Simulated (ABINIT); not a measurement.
Records of electronic-structure calculations.

```json
{"subject": "BeH2 (Fm-3m): zone-centre phonons", "lattice_ang": [[0.0, 1.9517, 1.9517], [1.9517, 0.0, 1.9517], [1.9517, 1.9517, 0.0]], "atoms": [["Be", 0.0, 0.0, 0.0], ["H", 0.25, 0.25, 0.25], ["H", 0.75, 0.75, 0.75]], "method": "DFT LDA, scalar-relativistic, plane waves, HGH norm-conserving pseudopotentials", "program": "ABINIT 10.8.3", "settings_of_one_run": "cutoff 40 Ha, 12×12×12 k-mesh, nonlocal form Legendre, methfessel-paxton occupations, smearing width 0.01 Ha, q point (0, 0, 0), tolvrs 1.00e-10", "notes": "The structure was built from a prototype and need not be the compound’s stable phase. The program’s warnings: Pseudopotential file pspxc: 1, not equal TO input ixc: 7 \n. These are harmonic frequencies at zero temperature: anharmonic shifts and linewidths and thermal expansion are left out. In a metal the frequencies hang on the k mesh and the smearing, most of all near Kohn anomalies.", "results": {"space_group_after_relaxation": "Fm-3m", "volume_per_atom": "4.96 Å³", "highest_optical_zone_centre_mode_no_lo_to_term": "1168 cm⁻¹", "lowest_optical_zone_centre_mode": "352.5 cm⁻¹", "imaginary_optical_modes_at_the_zone_centre_no_q_mesh_in_this_session": "none"}}
```

Measured cost of this study's runs, whether or not they are used above (ABINIT, LDA, BeH2, 3 atoms), on shared hosts:

| run | k-mesh | cutoff | hardware | runs | wall time |
| --- | --- | --- | --- | --- | --- |
| single point | 8×8×8 | 40 Ha | 2 MPI ranks of Intel Xeon Platinum 8488C (Sapphire Rapids) | 1 | 4.1 s |
| relax cell and atoms | 6×6×6 | 40 Ha | 2 MPI ranks of Intel Xeon Platinum 8488C (Sapphire Rapids) | 1 | 14 s |
| relax cell and atoms | 8×8×8 | 40 Ha | 2 MPI ranks of Intel Xeon Platinum 8488C (Sapphire Rapids) | 1 | 9.4 s |
| relax cell and atoms | 12×12×12 | 49 Ha | 2 MPI ranks of Intel Xeon Platinum 8488C (Sapphire Rapids) | 1 | 23 s |
| single point | 12×12×12 | 40 Ha | 2 MPI ranks of Intel Xeon Platinum 8488C (Sapphire Rapids) | 1 | 7 s |
| zone-centre linear response | 12×12×12 | 40 Ha | 2 MPI ranks of Intel Xeon Platinum 8488C (Sapphire Rapids) | 1 | 40 s |
| zone-centre analysis | 12×12×12 | 40 Ha | 1 thread of Intel Xeon Platinum 8488C (Sapphire Rapids) | 2 | 1.2 s each |

Each time is that of one step. Some steps read the files of earlier runs, which need not all be listed here.

[Host names and launcher messages were left out of these logs when they were recorded.]

[Logs are printed without paths, hosts, clocks, repeated set-up lines and the standing remarks that a program may print on its own settings, such as how far it seeks lower states.]

[Hosts, paths, dates, database ids (printed as entryN), source tags and the programs' standing remarks are cut or masked in the printed files.]
